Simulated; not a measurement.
## From HSE06 to G0W0: SiO2 (Cristobalite)

How far does one-shot GW move the HSE06 gap of SiO2 (Cristobalite)?

Method: HSE06, then G0W0 on it, plane waves, PAW, in the unnamed code.

The database entry behind the starting cell lists a temperature of 340 K, so it need not match the best structure at ambient conditions.

## 1. Starting point

It takes space group P4_12_12 (No. 92, tetragonal). The conventional cell has a = 4.982 Å, b = 4.982 Å, c = 6.963 Å, α = 90.00°, β = 90.00°, γ = 90.00°. Nearest to Si lie 4 O at 1.60 to 1.61 Å. Nearest to O lie 2 Si at 1.60 to 1.61 Å. Farther neighbours and most contacts between anions are not listed.

The cell and positions come from the Crystallography Open Database and are kept as given unless a step says otherwise.

The logs state that the PAW files were generated under PBE.

## 2. HSE06 levels on the mesh and at listed points

HSE06 mixes in a quarter of exact exchange at short range.

This step: DFT, HSE06, plane waves, PAW; PAW set soft_1.

Input file input.yaml:

```yaml
crystal:
  lattice:
    - [4.982, 0.0, 0.0]
    - [0.0, 4.982, 0.0]
    - [0.0, 0.0, 6.963]
  atoms:
    - { symbol: Si, position: [0.29897, 0.29897, 0.0] }
    - { symbol: Si, position: [0.20103, 0.79897, 0.25] }
    - { symbol: Si, position: [0.70103, 0.70103, 0.5] }
    - { symbol: Si, position: [0.79897, 0.20103, 0.75] }
    - { symbol: O, position: [0.23989, 0.10347, 0.17813] }
    - { symbol: O, position: [0.39653, 0.73989, 0.42813] }
    - { symbol: O, position: [0.76011, 0.89653, 0.67813] }
    - { symbol: O, position: [0.60347, 0.26011, 0.92813] }
    - { symbol: O, position: [0.73989, 0.39653, 0.57187] }
    - { symbol: O, position: [0.89653, 0.76011, 0.32187] }
    - { symbol: O, position: [0.26011, 0.60347, 0.07187] }
    - { symbol: O, position: [0.10347, 0.23989, 0.82187] }
kpoints:
  mp_grid: { grid: [4, 4, 2] }
  band_path:
    path:
      - [0.0, 0.0, 0.0]
      - [0.0, 0.5, 0.0]
      - [0.5, 0.5, 0.0]
      - [0.0, 0.0, 0.5]
      - [0.0, 0.5, 0.5]
      - [0.5, 0.5, 0.5]
    npoints: 1
hamiltonian:
  xc: hse06
  pseudopotentials: { kind: paw, paw: { folder: soft_1 } }
scf:
  occupations: { method: fixed }
  n_extra_bands: 8
output:
  eigenvalues: true
```

Launch:

```bash
dft run input.yaml --threads 3 --pin off --max-ram 92160MiB --backend cuda --events-out ev --progress --plain --runs-dir out --devices 1 --max-vram 13GiB
```

Numbers of over 12 decimals in the logs are rounded to 6 here.

The log of the run:

```text
scf.n_extra_bands = 8 over 32 filled bands (N_el = 64.0): the run solves 40 bands
GPUs: using 1 of 1 available (devices: 1).
Engine: dft, x86_64-unknown-linux-gnu
Pseudopotentials: kind: paw
Pseudopotential: Si, paw, valence charge 4, recommended cutoff 420 eV (normal), soft_1/Si.paw
Pseudopotential: O, paw, valence charge 6, recommended cutoff 420 eV (normal), soft_1/O.paw
Functional definition: HSE06
  parameter a = 0.25
  parameter omega = 0.11/bohr
  exchange = pbe_x - a*pbe_x_sr(omega) + a*exact_x_sr(omega)
  correlation = pbe_c
davidson cushion auto → on  (no smearing: the cushion is to keep the highest requested band from converging to the state above it; pin scf.eigensolver.cushion to override)
device memory: the entry about to start is reckoned to put 2.3 GiB on a device that reports 58.2 GiB free (of which the cap on the GPU budget leaves the run 13.0 GiB)
GPU FFT provider: cuFFT
GPU libraries: cuBLAS 13.8.2, cuFFT 12.4.0, cuSOLVER 12.3.4
Crystal: 12 atoms, lattice volume = 172.824 Å³
Basis set: ecut = 420 eV, 3387 PW (Γ)
Bands: 40, of which v1, the nominal top of the filled ones, is band 32 counted from 1 (31 counted from 0)
Symmetry: 8 space group operations
Space group: P41212 (ITA 92), of the structure as read, at distance tolerance 5.6e-5 Å
k-points: 12 of 32
Non-local potential: Si, projectors of the file, l = 0: 2, l = 1: 2, l = 2: 1
Non-local potential: O, projectors of the file, l = 0: 2, l = 1: 2, l = 2: 1
PAW form: soft (Blöchl's): semilocal exchange-correlation on the pseudo side does not see the compensation charge
PAW frozen core: Si, regenerated for the run's functional, and the local potential with it (the file was generated under x = pbe(κ = 0.804, μ = 0.219515), c = pbe(β = 0.066725))
PAW frozen core: O, regenerated for the run's functional, and the local potential with it (the file was generated under x = pbe(κ = 0.804, μ = 0.219515), c = pbe(β = 0.066725))
PAW one-centre angular grid: Si, 110 points (default); XC on 64 Gauss nodes
PAW one-centre angular grid: O, 110 points (default); XC on 96 Gauss nodes
Initial density: superposition of atomic densities (chi_scale 0.1, normalization cell, long waves kept (reshape's long-wave potential 0.00 eV rms))
Initial wavefunctions: pseudopotential atomic-orbital guess
GPU buffer pool allocated for 62208 grid points (all kernels)
GPU transforms: local potential and band sums: pruned to the plane-wave sphere, on 36×36×48
Functional: x = pbe(κ = 0.804, μ = 0.219515), c = pbe(β = 0.066725), warm-up for x = pbe(κ = 0.804, μ = 0.219515) + 0.25 (exact − pbe) at short range (hse, ω = 0.207870 Å⁻¹), c = pbe(β = 0.066725); HSE06 as pw.x's `hse` composes it (authors' and Libxc's form: `xc: wpbeh`)
SCF iter   1: F=—  HF=-7103.371387 eV  |F-HF|=—  |Δ(HF+E_count)|=         —  Δρ=1.29e-1  dr2=2.57e1  ethr=1.00e-1  ⟨swp⟩=4.5  Hψ=1782  notcnv=0
preconditioner: auto → none  [insulator: Δε(μ)=7.427 eV  Ē_g=17.641 eV  n_scr=36 (ndim 8)  ℏωp=22.6 eV  f_vac=0.116]
SCF iter   2: F=—  HF=-7097.022403 eV  |F-HF|=—  |Δ(HF+E_count)|=    6.35e0  Δρ=6.55e-2  dr2=3.10e0  ethr=4.02e-2  ⟨swp⟩=4.0  Hψ=1479  notcnv=0
SCF iter   3: F=—  HF=-7096.261540 eV  |F-HF|=—  |Δ(HF+E_count)|=   7.61e-1  Δρ=2.07e-2  dr2=3.13e-1  ethr=4.85e-3  ⟨swp⟩=3.0  Hψ=1373  notcnv=0
iter 4 solved again at ethr=2.07e-5 eV; its pass at ethr=4.89e-4 eV (dr2=1.32e-2 eV) is discarded
SCF iter   4: F=—  HF=-7096.309770 eV  |F-HF|=—  |Δ(HF+E_count)|=   4.82e-2  Δρ=3.05e-3  dr2=1.56e-2  ethr=2.07e-5  ⟨swp⟩=4.4  Hψ=2682  notcnv=0  defer=1
eigensolver tolerance schedule calibrated: the retry pair's looser diagonalisation under-reported the residual by θ = 0.15 (0.11/decade); ethr = c·dr2/N_el runs at the constant in force after the calibration composes with the one it found (an armed cap, an earlier calibration), c = 8.0e-2
SCF iter   5: F=—  HF=-7096.304835 eV  |F-HF|=—  |Δ(HF+E_count)|=   4.93e-3  Δρ=1.55e-3  dr2=3.96e-3  ethr=1.96e-5  ⟨swp⟩=2.8  Hψ=1083  notcnv=0
SCF iter   6: F=-7096.303586 eV  HF=-7096.303722 eV  |F-HF|=1.36e-4  |Δ(HF+E_count)|=   1.11e-3  Δρ=3.40e-4  dr2=1.93e-4  ethr=4.96e-6  ⟨swp⟩=4.7  Hψ=1660  notcnv=0  defer=1
SCF 1 stopped early in 6 iterations: F = -7096.303586 eV  dr2 = 1.93e-4
  greatest PAW one-centre occupation: 0.861 electrons in one spin orbital (limit 2), on the O atom at site 11 (counted from 0), in its partial waves of l = 0
device memory: the entry about to start is reckoned to put 2.8 GiB (of the 2.8 GiB reckoned in all, the device holds 0.1 GiB already) on a device that reports 58.8 GiB free (of which the cap on the GPU budget leaves the run 13.0 GiB)
GPU FFT provider: cuFFT
GPU libraries: cuBLAS 13.8.2, cuFFT 12.4.0, cuSOLVER 12.3.4
Initial density: handed on by an earlier stage of this run
Initial wavefunctions: those handed on with the density
GPU buffer pool allocated for 62208 grid points (all kernels)
GPU transforms: local potential and band sums: pruned to the plane-wave sphere, on 36×36×48
Functional: x = pbe(κ = 0.804, μ = 0.219515) + 0.25 (exact − pbe) at short range (hse, ω = 0.207870 Å⁻¹), c = pbe(β = 0.066725); HSE06 as pw.x's `hse` composes it (authors' and Libxc's form: `xc: wpbeh`)
Exchange kernel: α = 0.2500, screened, ω = 0.2079 Å⁻¹, Wigner–Seitz truncation, v(0) = 1035.3449 eV·Å³, q-mesh 4×4×2, nearest image of the exchange supercell L = 13.93 Å, pair-density grid 24×24×36, without the augmentation charges, whose exchange is taken in its separable form by FFT convolution over the k-point mesh (sized by the pseudopotential files, 36×36×48 at the most), smooth part of the exact exchange by density-matrix convolution in up to 2.59 GiB of GPU memory as planned if the GPU has room (build and FFT work areas not counted)
Frozen-core exchange: fock
SCF iter   1: F=—  HF=-7097.764321 eV  |F-HF|=—  |Δ(HF+E_count)|=         —  Δρ=6.41e-3  dr2=4.85e-2  ethr=3.01e-6  ⟨swp⟩=8.8  Hψ=2747  notcnv=0
preconditioner: auto → none  [insulator: Δε(μ)=7.549 eV  Ē_g=18.660 eV  n_scr=36 (ndim 8)  ℏωp=22.6 eV  f_vac=0.231]
SCF iter   2: F=—  HF=-7097.747424 eV  |F-HF|=—  |Δ(HF+E_count)|=   1.69e-2  Δρ=1.93e-3  dr2=7.19e-3  ethr=3.01e-6  ⟨swp⟩=4.0  Hψ=1642  notcnv=0
SCF iter   3: F=—  HF=-7097.766303 eV  |F-HF|=—  |Δ(HF+E_count)|=   1.89e-2  Δρ=8.57e-4  dr2=1.29e-3  ethr=3.01e-6  ⟨swp⟩=4.9  Hψ=1788  notcnv=0
SCF iter   4: F=—  HF=-7097.765973 eV  |F-HF|=—  |Δ(HF+E_count)|=   3.31e-4  Δρ=1.05e-4  dr2=2.63e-5  ethr=1.52e-6  ⟨swp⟩=3.2  Hψ=1326  notcnv=0
SCF iter   5: F=-7097.766176 eV  HF=-7097.766183 eV  |F-HF|=6.49e-6  |Δ(HF+E_count)|=   2.10e-4  Δρ=8.69e-5  dr2=9.35e-6  ethr=1.55e-8  ⟨swp⟩=7.3  Hψ=2220  notcnv=0  defer=44
SCF 2 stopped early in 5 iterations: F = -7097.766176 eV  dr2 = 9.35e-6
  greatest PAW one-centre occupation: 0.865 electrons in one spin orbital (limit 2), on the O atom at site 11 (counted from 0), in its partial waves of l = 0
hybrid outer 1: dexx = +2.329e-2 eV, tail = 5.25e-5 eV
GPU FFT provider: cuFFT
GPU libraries: cuBLAS 13.8.2, cuFFT 12.4.0, cuSOLVER 12.3.4
GPU buffer pool allocated for 62208 grid points (all kernels)
GPU transforms: local potential and band sums: pruned to the plane-wave sphere, on 36×36×48
Exchange kernel: α = 0.2500, screened, ω = 0.2079 Å⁻¹, Wigner–Seitz truncation, v(0) = 1035.3449 eV·Å³, q-mesh 4×4×2, nearest image of the exchange supercell L = 13.93 Å, pair-density grid 24×24×36, without the augmentation charges, whose exchange is taken in its separable form by FFT convolution over the k-point mesh (sized by the pseudopotential files, 36×36×48 at the most), smooth part of the exact exchange by density-matrix convolution in up to 2.59 GiB of GPU memory as planned if the GPU has room (build and FFT work areas not counted)
Frozen-core exchange: fock
SCF iter   1: F=—  HF=-7097.766410 eV  |F-HF|=—  |Δ(HF+E_count)|=         —  Δρ=6.69e-5  dr2=3.43e-6  ethr=4.10e-7  ⟨swp⟩=4.0  Hψ=1167  notcnv=0
preconditioner: auto → none  [insulator: Δε(μ)=7.539 eV  Ē_g=18.639 eV  n_scr=36 (ndim 8)  ℏωp=22.6 eV  f_vac=0.239]
iter 2 solved again at ethr=3.80e-10 eV; its pass at ethr=5.05e-9 eV (dr2=2.43e-7 eV) is discarded
SCF iter   2: F=—  HF=-7097.766410 eV  |F-HF|=—  |Δ(HF+E_count)|=   6.29e-7  Δρ=1.35e-5  dr2=2.77e-7  ethr=3.80e-10  ⟨swp⟩=2.2  Hψ=2884  notcnv=0
SCF iter   3: F=—  HF=-7097.766410 eV  |F-HF|=—  |Δ(HF+E_count)|=   1.58e-8  Δρ=1.12e-5  dr2=1.44e-7  ethr=3.75e-10  ⟨swp⟩=4.0  Hψ=1574  notcnv=0
SCF iter   4: F=-7097.766410 eV  HF=-7097.766410 eV  |F-HF|=1.98e-8  |Δ(HF+E_count)|=   3.71e-8  Δρ=4.88e-6  dr2=5.67e-8  ethr=1.67e-10  ⟨swp⟩=2.0  Hψ=1056  notcnv=0
SCF 3 converged in 4 iterations: F = -7097.766410 eV  dr2 = 5.67e-8
  greatest PAW one-centre occupation: 0.865 electrons in one spin orbital (limit 2), on the O atom at site 9 (counted from 0), in its partial waves of l = 0
hybrid outer 2: dexx = +4.059e-7 eV, tail = 1.24e-7 eV, Δε = 2.34e-3 eV (about 1.62e-4 eV left of the loop's levels)
the search or the solves at the SCF's close seem to have found levels that the self-consistency loop had missed (the run counts 1). By its estimate they hold under 1e-12 electrons; where the run keeps them, the occupations were computed again with them
device memory: the entry about to start is reckoned to put 0.9 GiB on a device that reports 60.0 GiB free (of which the cap on the GPU budget leaves the run 13.0 GiB)
NSCF: frozen V_eff on 6 k-points
hybrid SCF converged: 2 outer / 9 inner (+6 warm-up), last move |dexx| = 4.06e-7 eV, tail = 1.24e-7 eV
Stability not checked: this state was not tested for a lower state beside it, because the functional holds exact exchange (a hybrid, or Hartree-Fock), whose exchange loop this test does not read (fock_operator; see scf.lower_state_search)
Free energy (F): -7097.766410 eV
Frozen-core exchange: fock
Harris-Foulkes:  -7097.766410 eV  (|F-HF|=1.98e-8)
Internal energy: -7097.766410 eV  (E = F + TS)
E sigma→0 (E₀):  -7097.766410 eV
Fermi energy:    -0.005443 eV
--- Per-component energies (eV) ---
  E_band       = -475.762014
  E_kinetic    = 1568.848350
  E_local      = -4520.589991  (includes V_loc(G=0)·N_el)
  E_nonlocal   = 496.783643
  E_hartree    = 1699.681908
  E_xc         = -647.951639
  E_vxc        = -743.201796  (∫ρ·V_xc dr)
  E_exx        = -184.728935  (= α·E_x^exact, valence–valence)
  E_paw        = -3333.537219  (= ΣΔE_a)
  E_vpaw       = -307.525681  (= ΣTr[D̂ρ^β])
  E_aug_tail   = 0.006629  (compensation charges beyond the density's cutoff)
  E_ewald      = -2175.829413
  E_core_change = -0.449744  (= ΣΔE_core)
  E_smearing   = -0.000000  (= −TS)
  E_closure    = 0.000000  (closes the sum)
  Σ components = -7097.766410   (vs F -7097.766410, Δ=-9.09e-13)
--- Band table (eV; the first three rows and the last of 12) ---
  k-point 0: bands = [... 28 lower, -0.6919, -0.2942, -0.2942, -0.0054, 7.5338, 10.7753, 10.7753, 11.2742, ... 4 higher]
  k-point 1: bands = [... 28 lower, -0.5432, -0.5432, -0.4221, -0.4221, 8.8006, 8.8006, 11.5117, 11.5117, ... 4 higher]
  k-point 2: bands = [... 28 lower, -0.7642, -0.5066, -0.3554, -0.1956, 8.1722, 10.9241, 10.9321, 11.3325, ... 4 higher]
  k-point 11: bands = [... 28 lower, -0.6722, -0.6722, -0.6722, -0.6722, 11.1751, 11.1751, 11.1751, 11.1751, ... 4 higher]
```

It took 34 s on 1 × NVIDIA H100 80GB HBM3 (shared by 6 runs) with 3 threads of AMD EPYC 7R13 (Zen 3), shared host; peak memory 1.3 GiB.

This step gave:

| Item | Value |
| --- | --- |
| gap | 7.539 eV |
| valence top at | Γ |
| conduction bottom at | Γ |
| least direct gap | 7.539 eV |
| exact-exchange fraction | 0.25 |

Over mesh and listed points the gap is 7.539 eV, direct, at k = Γ.

(Continued in part 2 of 2.)

[Paths, hosts, dates, memory and timing lines, banners, echoed tables and standing remarks are left out of the program output.]

[Logs are printed without paths, hosts, clocks, repeated set-up lines and the standing remarks that a program may print on its own settings, such as how far it seeks lower states.]

[Runs of the session that timed out or met a known fault of the program may be left out.]

[Cells called generated may have been cut or substituted from an entry of the Crystallography Open Database or the Materials Project.]

[Hosts, paths, dates, database ids (printed as entryN), source tags and the programs' standing remarks are cut or masked in the printed files.]

[Where an RPA ε∞ is given, it is that of the G0W0 mesh and is not shown converged in it. Names of k-points follow the symmetry that the program found, which can be lower than the space group named. Band edges on a path are those of the sampled points; other points can move an edge, and change direct to indirect where valleys lie close.]

[Hybrid gaps are those of their k-mesh and are not shown converged in it.]
